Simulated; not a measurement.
# ZrC/YN/ZrC: conductance against the thickness of the layer, part 3 of 3

Wanted: T(E), the conductance and its decay constant for ZrC/YN/ZrC. Both electrodes are ZrC rock salt(111); the barrier is YN rock salt(111) (Y and Y faces). In the first transport cell, after relaxation, the nearest pair of electrode and barrier is C–Y at 2.27 Å, along the normal, at the lower face and C–Y at 2.27 Å, along the normal, at the upper one. All share a net of side 3.33 Å, which strains the lower electrode by +0.0 % and the barrier by -4.1 %, against typed lattice constants near PBE's. The first steps treat the bulk electrodes alone.

PBE DFT, plane waves, PAW files (the session's first sound run).

So far, transmission at the Fermi level (a spin, zone mean): step 4 (the open system: T(E)) 0.0396; step 5 (conductance, atomic planes in the barrier 5, gap between the electrodes 10.19 Å) 0.0349; step 6 (conductance on a fine mesh, 37 atoms) 0.0204. Also conductance g0 crystal 1 (G₀): step 5 0.307; step 6 0.307.

### Step 8. Conductance, atomic planes in the barrier 11, gap between the electrodes 18.59 Å

System of this step: ZrC/YN/ZrC. The cell holds 41 atoms: 16 C, 14 Zr, 6 Y and 5 N. Cell: a = 3.330 Å, b = 3.330 Å, c = 69.882 Å, α = 90.0°, β = 90.0°, γ = 120.0°. Regions: left electrode, 15 atoms (8 C and 7 Zr); barrier, 11 atoms (6 Y and 5 N); right electrode, 15 atoms (8 C and 7 Zr). Vacuum lies along c.

File input.yaml:

```yaml
crystal:
  lattice:
    - [3.33, 0.0, 0.0]
    - [-1.665, 2.8838645946, 0.0]
    - [0.0, 0.0, 69.8824581789]
  atoms:
    - { symbol: C, position: [0.66666667, 0.33333333, 0.1001681993] }
    - { symbol: Zr, position: [0.0, 0.0, 0.1196196864] }
    - { symbol: C, position: [0.33333333, 0.66666667, 0.1390711736] }
    - { symbol: Zr, position: [0.66666667, 0.33333333, 0.1585226607] }
    - { symbol: C, position: [0.0, 0.0, 0.1779741478] }
    - { symbol: Zr, position: [0.33333333, 0.66666667, 0.1974256349] }
    - { symbol: C, position: [0.66666667, 0.33333333, 0.216877122] }
    - { symbol: Zr, position: [0.0, 0.0, 0.2363286091] }
    - { symbol: C, position: [0.33333333, 0.66666667, 0.2557800962] }
    - { symbol: Zr, position: [0.66666667, 0.33333333, 0.2752315834] }
    - { symbol: C, position: [0.0, 0.0, 0.2946830705] }
    - { symbol: Zr, position: [0.33333333, 0.66666667, 0.3141345576] }
    - { symbol: C, position: [0.66666667, 0.33333333, 0.3335860447] }
    - { symbol: Zr, position: [0.0, 0.0, 0.3530375318] }
    - { symbol: C, position: [0.33333333, 0.66666667, 0.3670079231] }
    - { symbol: "Y", position: [0.33333333, 0.66666667, 0.3995495293] }
    - { symbol: "N", position: [0.66666667, 0.33333333, 0.4174259262] }
    - { symbol: "Y", position: [0.0, 0.0, 0.4398810038] }
    - { symbol: "N", position: [0.33333333, 0.66666667, 0.4599206667] }
    - { symbol: "Y", position: [0.66666667, 0.33333333, 0.4799603084] }
    - { symbol: "N", position: [0.0, 0.0, 0.4999999713] }
    - { symbol: "Y", position: [0.33333333, 0.66666667, 0.5200396131] }
    - { symbol: "N", position: [0.66666667, 0.33333333, 0.5400792759] }
    - { symbol: "Y", position: [0.0, 0.0, 0.5601189177] }
    - { symbol: "N", position: [0.33333333, 0.66666667, 0.5825740063] }
    - { symbol: "Y", position: [0.66666667, 0.33333333, 0.6004503702] }
    - { symbol: C, position: [0.66666667, 0.33333333, 0.6329919389] }
    - { symbol: Zr, position: [0.0, 0.0, 0.6469624682] }
    - { symbol: C, position: [0.33333333, 0.66666667, 0.6664139553] }
    - { symbol: Zr, position: [0.66666667, 0.33333333, 0.6858654424] }
    - { symbol: C, position: [0.0, 0.0, 0.7053169295] }
    - { symbol: Zr, position: [0.33333333, 0.66666667, 0.7247684166] }
    - { symbol: C, position: [0.66666667, 0.33333333, 0.7442199038] }
    - { symbol: Zr, position: [0.0, 0.0, 0.7636713909] }
    - { symbol: C, position: [0.33333333, 0.66666667, 0.783122878] }
    - { symbol: Zr, position: [0.66666667, 0.33333333, 0.8025743651] }
    - { symbol: C, position: [0.0, 0.0, 0.8220258522] }
    - { symbol: Zr, position: [0.33333333, 0.66666667, 0.8414773393] }
    - { symbol: C, position: [0.66666667, 0.33333333, 0.8609288264] }
    - { symbol: Zr, position: [0.0, 0.0, 0.8803803136] }
    - { symbol: C, position: [0.33333333, 0.66666667, 0.8998318007] }
kpoints:
  mp_grid: { grid: [12, 12, 1] }
scf:
  occupations: { method: fermi_dirac, width: 0.1 }
  max_iter: 150
hamiltonian:
  xc: pbe
output:
  transmission:
    kmesh: [30, 30]
    e_range: [-0.26, 0.27]
    de: 0.0375
    leads: [[6, 8], [33, 35]]
```

Launch:

```bash
dft run input.yaml --threads 4 --pin off --max-ram 10240MiB --backend cpu --events-out ev --progress --plain --runs-dir out
```

Elapsed: 3.6 min, on 4 threads of Arm Neoverse V2, shared host; peak memory 4.2 GiB.

One spin. Table of transmission, zone mean by energy, zero at the Fermi level:

| energy (eV) | transmission, zone mean |
| --- | --- |
| -0.260 | 0.00122 |
| -0.223 | 0.00120 |
| -0.185 | 0.00501 |
| -0.147 | 0.0121 |
| -0.110 | 0.0159 |
| -0.072 | 0.0260 |
| -0.035 | 0.0399 |
| 0.003 | 0.0252 |
| 0.040 | 0.0417 |
| 0.077 | 0.0362 |
| 0.115 | 0.0390 |
| 0.152 | 0.0699 |
| 0.190 | 0.0532 |
| 0.228 | 0.0657 |
| 0.265 | 0.0856 |

G = 2.6e13 S/m² (1/G = 0.0385 Ω µm²), 1.4 times the step before of this kind, a change inside the error estimates. The largest error estimate is 308 %, from the leads' potential steps. In the worse lead the potential repeats within 56 meV, which the program flags as too much for a lead, so G carries that doubt.

### Step 9. The series together

Times are for 4 threads of Arm Neoverse V2, shared host. Results by setting:

| no. | gap between the electrodes (Å) | junction conductance (S/m²) | resistance-area product beyond the leads (Ω um²) | time | memory (GiB) |
| --- | --- | --- | --- | --- | --- |
| 1 | 10.19 | 2.62e13 | 0.03414 | 2.6 min | 3.3 |
| 2 | 12.99 | 1.60e13 | 0.05832 | 2.9 min | 3.6 |
| 3 | 15.79 | 1.90e13 | 0.04857 | 3.4 min | 3.9 |
| 4 | 18.59 | 2.60e13 | 0.03446 | 3.6 min | 4.2 |

The runs together. The transmission, zone mean by energy, zero at the Fermi level:

| energy (eV) | 10.19 | 12.99 | 15.79 | 18.59 |
| --- | --- | --- | --- | --- |
| -0.260 | 0.00219 | 9.6e-4 | 0.00239 | 0.00122 |
| -0.223 | 0.00374 | 0.00168 | 0.00219 | 0.00120 |
| -0.185 | 0.0269 | 0.0202 | 0.0172 | 0.00501 |
| -0.147 | 0.0285 | 0.0217 | 0.0132 | 0.0121 |
| -0.110 | 0.0317 | 0.0264 | 0.0204 | 0.0159 |
| -0.072 | 0.0240 | 0.0162 | 0.0263 | 0.0260 |
| -0.035 | 0.0215 | 0.0110 | 0.0185 | 0.0399 |
| 0.003 | 0.0349 | 0.0204 | 0.0239 | 0.0252 |
| 0.040 | 0.0528 | 0.0252 | 0.0284 | 0.0417 |
| 0.077 | 0.0412 | 0.0412 | 0.0177 | 0.0362 |
| 0.115 | 0.0313 | 0.0277 | 0.0263 | 0.0390 |
| 0.152 | 0.0458 | 0.0439 | 0.0620 | 0.0699 |
| 0.190 | 0.0243 | 0.0129 | 0.0296 | 0.0532 |
| 0.228 | 0.0312 | 0.00933 | 0.0292 | 0.0657 |
| 0.265 | 0.0220 | 0.0203 | 0.0384 | 0.0856 |

### Step 10. Decay with thickness

This step: Fit of the logarithm of the conductance against the barrier's thickness, from PBE DFT, plane waves, PAW files.

No new run: the logarithm is fitted against the thickness.

This step gave:

| Item | Value |
| --- | --- |
| decay constant of the conductance | -0.01 Å⁻¹ |
| r.m.s. misfit of ln G | 0.21 |

From the end points alone, β = ln(2.62e+13 / 2.6e+13) / 8.40 Å = 0.01 / 8.40 Å = 0.00 Å⁻¹. One end point carries an error estimate of 308 %; a factor of 4.1 on it would move β by 0.17 Å⁻¹.

### Step 11. The same cell, other settings, 37 atoms

This step: PBE DFT, plane waves, PAW files; ballistic transmission by layer matching between semi-infinite leads; changed: scf.occupations.method = "fermi_dirac", scf.occupations.width = 0.01, hamiltonian.hubbard = {"sites": [{"species": "Y", "l": "d", "u_eff": 5.0}], "double_counting": "fll"}, basis.xc_grid = 2.

System of this step: ZrC/YN/ZrC. The cell holds 37 atoms: 16 C, 14 Zr, 4 Y and 3 N. Its edges and angles: a = 3.330 Å, b = 3.330 Å, c = 64.281 Å, α = 90.0°, β = 90.0°, γ = 120.0°. Regions: left electrode, 15 atoms (8 C and 7 Zr); barrier, 7 atoms (4 Y and 3 N); right electrode, 15 atoms (8 C and 7 Zr). Vacuum lies along c.

This run repeats an earlier one, its twin (the spectrum run, 7 atomic planes between the electrodes), with four settings changed (scf.occupations.width, hamiltonian.hubbard.sites, hamiltonian.hubbard.double_counting, basis.xc_grid; files written aside). It is meant to test how the run responds to these settings. Where the input is shown as a difference, that is against the step before, not the twin.

File input.yaml:

```yaml
crystal:
  lattice:
    - [3.33, 0.0, 0.0]
    - [-1.665, 2.8838645946, 0.0]
    - [0.0, 0.0, 64.2807775191]
  atoms:
    - { symbol: C, position: [0.66666667, 0.33333333, 0.1088972516] }
    - { symbol: Zr, position: [0.0, 0.0, 0.130043818] }
    - { symbol: C, position: [0.33333333, 0.66666667, 0.1511903845] }
    - { symbol: Zr, position: [0.66666667, 0.33333333, 0.172336951] }
    - { symbol: C, position: [0.0, 0.0, 0.1934835175] }
    - { symbol: Zr, position: [0.33333333, 0.66666667, 0.2146300839] }
    - { symbol: C, position: [0.66666667, 0.33333333, 0.2357766504] }
    - { symbol: Zr, position: [0.0, 0.0, 0.2569232169] }
    - { symbol: C, position: [0.33333333, 0.66666667, 0.2780697834] }
    - { symbol: Zr, position: [0.66666667, 0.33333333, 0.2992163498] }
    - { symbol: C, position: [0.0, 0.0, 0.3203629163] }
    - { symbol: Zr, position: [0.33333333, 0.66666667, 0.3415094828] }
    - { symbol: C, position: [0.66666667, 0.33333333, 0.3626560492] }
    - { symbol: Zr, position: [0.0, 0.0, 0.3838026157] }
    - { symbol: C, position: [0.33333333, 0.66666667, 0.3989904421] }
    - { symbol: "Y", position: [0.33333333, 0.66666667, 0.4343678522] }
    - { symbol: "N", position: [0.66666667, 0.33333333, 0.4538020689] }
    - { symbol: "Y", position: [0.0, 0.0, 0.4782139706] }
    - { symbol: "N", position: [0.33333333, 0.66666667, 0.4999999688] }
    - { symbol: "Y", position: [0.66666667, 0.33333333, 0.521785944] }
    - { symbol: "N", position: [0.0, 0.0, 0.5461978577] }
    - { symbol: "Y", position: [0.33333333, 0.66666667, 0.5656320385] }
    - { symbol: C, position: [0.33333333, 0.66666667, 0.601009408] }
    - { symbol: Zr, position: [0.66666667, 0.33333333, 0.6161973843] }
    - { symbol: C, position: [0.0, 0.0, 0.6373439508] }
    - { symbol: Zr, position: [0.33333333, 0.66666667, 0.6584905172] }
    - { symbol: C, position: [0.66666667, 0.33333333, 0.6796370837] }
    - { symbol: Zr, position: [0.0, 0.0, 0.7007836502] }
    - { symbol: C, position: [0.33333333, 0.66666667, 0.7219302166] }
    - { symbol: Zr, position: [0.66666667, 0.33333333, 0.7430767831] }
    - { symbol: C, position: [0.0, 0.0, 0.7642233496] }
    - { symbol: Zr, position: [0.33333333, 0.66666667, 0.7853699161] }
    - { symbol: C, position: [0.66666667, 0.33333333, 0.8065164825] }
    - { symbol: Zr, position: [0.0, 0.0, 0.827663049] }
    - { symbol: C, position: [0.33333333, 0.66666667, 0.8488096155] }
    - { symbol: Zr, position: [0.66666667, 0.33333333, 0.869956182] }
    - { symbol: C, position: [0.0, 0.0, 0.8911027484] }
kpoints:
  mp_grid: { grid: [12, 12, 1] }
scf:
  occupations: { method: fermi_dirac, width: 0.01 }
  max_iter: 150
hamiltonian:
  xc: pbe
  hubbard: { sites: [{ species: "Y", l: d, u_eff: 5.0 }], double_counting: fll }
output:
  transmission:
    kmesh: [12, 12]
    e_range: [-2, 3]
    de: 0.1
    leads: [[6, 8], [29, 31]]
  dos: { projected: true, e_range: [-6, 5], de: 0.05 }
  write_potential: true
  write_density: true
  volumetric_format: npy
basis:
  xc_grid: 2
```

Run time: 3.8 min. Hardware: 4 threads; peak memory 5.3 GiB.

The run ended with an error after its SCF cycle had converged; no result of it is taken.

The program's message: “Error: transmission: the Hubbard projectors reach 11.7 Å along the current, further than the layers of crystal 0 that repeat its middle period. If it is a lead, lay that much of it and a period more o …”

### Step 12. A check of the settings, 35 atoms

This step: PBE DFT, plane waves, PAW files; ballistic transmission by layer matching between semi-infinite leads; changed: output.transmission.leads = null.

System of this step: ZrC/YN/ZrC. The cell holds 35 atoms: 16 C, 14 Zr, 3 Y and 2 N. Cell: a = 3.330 Å, b = 3.330 Å, c = 61.480 Å, α = 90.0°, β = 90.0°, γ = 120.0°. Regions: left electrode, 15 atoms (8 C and 7 Zr); barrier, 5 atoms (3 Y and 2 N); right electrode, 15 atoms (8 C and 7 Zr). Vacuum lies along c.

This run repeats an earlier one, its twin (the conductance run, 5 atomic planes between the electrodes), with one setting changed (output.transmission.leads; files written aside). It is meant to test whether the program finds a usable lead, or takes the one named. Where the input is shown as a difference, that is against the step before, not the twin.

File input.yaml:

```yaml
crystal:
  lattice:
    - [3.33, 0.0, 0.0]
    - [-1.665, 2.8838645946, 0.0]
    - [0.0, 0.0, 61.4799371893]
  atoms:
    - { symbol: C, position: [0.66666667, 0.33333333, 0.1138582816] }
    - { symbol: Zr, position: [0.0, 0.0, 0.1359682218] }
    - { symbol: C, position: [0.33333333, 0.66666667, 0.158078162] }
    - { symbol: Zr, position: [0.66666667, 0.33333333, 0.1801881022] }
    - { symbol: C, position: [0.0, 0.0, 0.2022980424] }
    - { symbol: Zr, position: [0.33333333, 0.66666667, 0.2244079826] }
    - { symbol: C, position: [0.66666667, 0.33333333, 0.2465179228] }
    - { symbol: Zr, position: [0.0, 0.0, 0.268627863] }
    - { symbol: C, position: [0.33333333, 0.66666667, 0.2907378032] }
    - { symbol: Zr, position: [0.66666667, 0.33333333, 0.3128477434] }
    - { symbol: C, position: [0.0, 0.0, 0.3349576836] }
    - { symbol: Zr, position: [0.33333333, 0.66666667, 0.3570676238] }
    - { symbol: C, position: [0.66666667, 0.33333333, 0.379177564] }
    - { symbol: Zr, position: [0.0, 0.0, 0.4012875042] }
    - { symbol: C, position: [0.33333333, 0.66666667, 0.417167242] }
    - { symbol: "Y", position: [0.33333333, 0.66666667, 0.4541563402] }
    - { symbol: "N", position: [0.66666667, 0.33333333, 0.4744759211] }
    - { symbol: "Y", position: [0.0, 0.0, 0.4999999554] }
    - { symbol: "N", position: [0.33333333, 0.66666667, 0.5255240022] }
    - { symbol: "Y", position: [0.66666667, 0.33333333, 0.5458435455] }
    - { symbol: C, position: [0.66666667, 0.33333333, 0.5828326011] }
    - { symbol: Zr, position: [0.0, 0.0, 0.5987124958] }
    - { symbol: C, position: [0.33333333, 0.66666667, 0.620822436] }
    - { symbol: Zr, position: [0.66666667, 0.33333333, 0.6429323762] }
    - { symbol: C, position: [0.0, 0.0, 0.6650423164] }
    - { symbol: Zr, position: [0.33333333, 0.66666667, 0.6871522566] }
    - { symbol: C, position: [0.66666667, 0.33333333, 0.7092621968] }
    - { symbol: Zr, position: [0.0, 0.0, 0.731372137] }
    - { symbol: C, position: [0.33333333, 0.66666667, 0.7534820772] }
    - { symbol: Zr, position: [0.66666667, 0.33333333, 0.7755920174] }
    - { symbol: C, position: [0.0, 0.0, 0.7977019576] }
    - { symbol: Zr, position: [0.33333333, 0.66666667, 0.8198118978] }
    - { symbol: C, position: [0.66666667, 0.33333333, 0.841921838] }
    - { symbol: Zr, position: [0.0, 0.0, 0.8640317782] }
    - { symbol: C, position: [0.33333333, 0.66666667, 0.8861417184] }
kpoints:
  mp_grid: { grid: [12, 12, 1] }
scf:
  occupations: { method: fermi_dirac, width: 0.1 }
  max_iter: 150
hamiltonian:
  xc: pbe
output:
  transmission: { kmesh: [30, 30], e_range: [-0.26, 0.27], de: 0.0375 }
```

It took 5.4 min on 4 threads; peak memory 3.3 GiB.

This number moved little. The conductance is 2.6e13 S/m² against 2.6e13 S/m² in the twin: no change within 1 %, at 2.1 times the CPU time.

The two runs compared:

| quantity | this run | sound run | difference |
| --- | --- | --- | --- |
| junction conductance (S/m²) | 2.623e13 | 2.620e13 | 3.0e10 |
| resistance-area product beyond the leads (Ω um²) | 0.0341 | 0.034139 | -3.9e-5 |

### Step 13. What came out

| Quantity | Value |
| --- | --- |
| 1/G at 10.2 Å gap | 0.0382 Ω um² |
| 1/G at 18.6 Å gap | 0.0385 Ω um² |
| decay constant β | -0.01 Å⁻¹ |

What this shows: A fit of ln G against d gives β = -0.01 Å⁻¹, and step by step the slopes are 0.18, -0.06 and -0.11 Å⁻¹. G changes little with thickness, so the layer is hardly a tunnel barrier here. A transmission of 0.040 across 13 Å is too high for tunnelling deep in a gap, so the spacer works as a low barrier at best. The program's largest error estimate on these conductances is 308 %, from the leads' potential steps, in the run that gave 2.6e13 S/m², so that value may be off by a large factor, and what is derived from it shares the doubt. In 4 of these 4 runs a lead's potential steps by more than 25 meV, which the program flags as too much. No spin-orbit coupling, phonons, disorder or image charges enter; the interfaces are ordered, one cell wide and lattice-matched by strain. Semilocal gaps are too small, which can bring a band edge of the barrier nearer to the Fermi level than it is.

[Logs are printed without paths, hosts, clocks, repeated set-up lines and the standing remarks that a program may print on its own settings, such as how far it seeks lower states.]

[Hosts, paths, dates, database ids (printed as entryN), source tags and the programs' standing remarks are cut or masked in the printed files.]
